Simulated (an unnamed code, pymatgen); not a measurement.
**From a powder pattern to the unit cell**

A single-phase powder gives the lines below with neutrons of λ = 1 Å. Its formula is LiTlF4.

Calculated pattern (pymatgen): kinematic powder neutron diffraction, constant wavelength, bound coherent scattering lengths of natural elements, Lorentz factor 1/(sin² θ cos θ), nuclear scattering alone, no thermal factor. Listed are lines of intensity 1 or more between 1° and 40°.

```csv
2θ (°),I
11.887,17.1
11.891,17.1
16.253,11.6
16.789,9.0
16.899,6.5
23.449,8.2
23.529,100.0
23.904,6.3
23.912,6.3
26.706,21.4
26.712,21.4
29.042,9.6
29.049,9.6
31.421,11.2
31.426,11.2
31.543,6.5
31.548,6.5
32.844,22.8
33.953,9.4
34.179,14.1
35.045,4.2
35.046,4.2
36.195,3.6
36.208,3.6
37.106,3.9
37.158,2.9
38.064,10.3
39.911,22.4
39.923,22.4
```

Find the lattice, the cell and the symmetry.

The lines index on monoclinic axes, where 1/d² = h²a*² + k²b*² + l²c*² + 2hl a*c* cos β*. Least squares over the listed lines gives a*² = 0.042917, b*² = 0.079926, c*² = 0.042887 and 2a*c* cos β* = 0.000554 Å⁻².

| 2θ (°) | 1/d² obs | hkl | 1/d² calc |
| --- | --- | --- | --- |
| 11.887 | 0.04289 | 001 | 0.04289 |
| 11.891 | 0.04292 | 100 | 0.04292 |
| 16.253 | 0.07993 | 010 | 0.07993 |
| 16.789 | 0.08525 | 1 0 -1 | 0.08525 |
| 16.899 | 0.08636 | 101 | 0.08636 |
| 23.449 | 0.16517 | 1 1 -1 | 0.16518 |
| 23.529 | 0.16628 | 111 | 0.16628 |
| 23.904 | 0.17155 | 002 | 0.17155 |
| 23.912 | 0.17166 | 200 | 0.17167 |
| 26.706 | 0.21335 | 1 0 -2 | 0.21336 |
| 26.712 | 0.21345 | 2 0 -1 | 0.21345 |
| 29.042 | 0.25147 | 012 | 0.25147 |
| 29.049 | 0.25159 | 210 | 0.25159 |
| 31.421 | 0.29328 | 1 1 -2 | 0.29328 |
| 31.426 | 0.29337 | 2 1 -1 | 0.29337 |
| 31.543 | 0.29550 | 112 | 0.29550 |
| 31.548 | 0.29560 | 211 | 0.29559 |
| 32.844 | 0.31970 | 020 | 0.31970 |
| 33.953 | 0.34101 | 2 0 -2 | 0.34100 |
| 34.179 | 0.34543 | 202 | 0.34543 |
| 35.045 | 0.36260 | 021 | 0.36259 |
| 35.046 | 0.36262 | 120 | 0.36262 |
| 36.195 | 0.38598 | 003 | 0.38598 |
| 36.208 | 0.38624 | 300 | 0.38625 |
| 37.106 | 0.40496 | 1 2 -1 | 0.40495 |
| 37.158 | 0.40605 | 121 | 0.40606 |
| 38.064 | 0.42535 | 212 | 0.42536 |
| 39.911 | 0.46592 | 013 | 0.46591 |
| 39.923 | 0.46618 | 310 | 0.46618 |

Cell: a = 4.8272 Å, b = 3.5372 Å, c = 4.8289 Å, β = 90.37°; volume 82.4 Å³. Other choices of a and c in the same plane describe the same lattice.

In the true structure no condition holds for general hkl: the lattice is primitive. The space group sets no further condition on zones or rows. Absences alone leave P2, Pm and P2/m; intensities must choose among them.

In the model, 1 formula unit of LiTlF4 fills the cell, 13.7 Å³ a site, density 5.79 g/cm³.

The pattern was computed from this structure, LiTlF₄, P2/m (no. 10):

```
site  atom       x    y       z
  1a    Tl       0    0       0
  2m     F  0.3077    0  0.6925
  2n     F  0.2093  1/2  0.2094
  1h    Li     1/2  1/2     1/2
```

A made-up structure: cell and coordinates come from a PBE relaxation of a made-up starting structure.

Wall times of the underlying runs (LiTlF4), all on 4 threads of Arm Neoverse V2, shared host:

| program | run | level | atoms | k-mesh | cutoff | wall time |
| --- | --- | --- | --- | --- | --- | --- |
| pymatgen | neutron powder pattern | – | – | – | – | 1.2 s |
| unnamed code | cell relaxation | PBE | 6 | 6×7×6 | 420 eV | 24 s |

[Logs are printed without paths, hosts, clocks, repeated set-up lines and the standing remarks that a program may print on its own settings, such as how far it seeks lower states.]

[A formula made up here can match a known compound.]
